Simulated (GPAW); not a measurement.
Planning a run of GPAW 26.7.0 on CaBr2 (2H monolayer). The input:

```python
import json
import numpy as np
from gpaw.mpi import world
from gpaw.response.g0w0 import G0W0

gw = G0W0('full.gpw',
    filename='gw',
    kpts=[0],
    bands=(6, 16),
    ecut=32,
    nbands=89,
    truncation='2D',
    integrate_gamma='sphere',
    q0_correction=True,
    frequencies={'type': 'nonlinear', 'domega0': 0.15, 'omega2': 15.0},
    eta=0.1,
    nblocksmax=True)
gw.calculate()
res = {mode: {k: v for k, v in r.items() if k != 'sigma_eskwn'}
       for mode, r in gw.all_results.items()}

if world.rank == 0:
    with open('result.json', 'w') as f:
        json.dump(res, f, default=lambda x: x.tolist())
```

```sh
mpirun -n 8 gpaw python run.py
```

The stored states that it reads are on a 6×6×1 mesh. The cell holds 3 atoms: 1 Ca and 2 Br. Its edges and angles: a = 4.125 Å, b = 4.125 Å, c = 14.700 Å, α = 90.0°, β = 90.0°, γ = 120.0°. Vacuum lies along c.

Question: How long will it take on 8 MPI ranks of Arm Neoverse V1, shared host, and how much memory?

It took 30 s; on shared hardware allow 15 s to 61 s. Peak host memory was 2.7 GiB.

The screening grows as filled bands × empty bands × pairs of k points, times the square of the screening basis for the matrix.

[Paths, hosts, dates, memory and timing lines, banners, echoed tables and standing remarks are left out of the program output.]

[Logs are printed without paths, hosts, clocks, repeated set-up lines and the standing remarks that a program may print on its own settings, such as how far it seeks lower states.]

[Runs of the session that timed out or met a known fault of the program may be left out.]

[Hosts, paths, dates, database ids (printed as entryN), source tags and the programs' standing remarks are cut or masked in the printed files.]
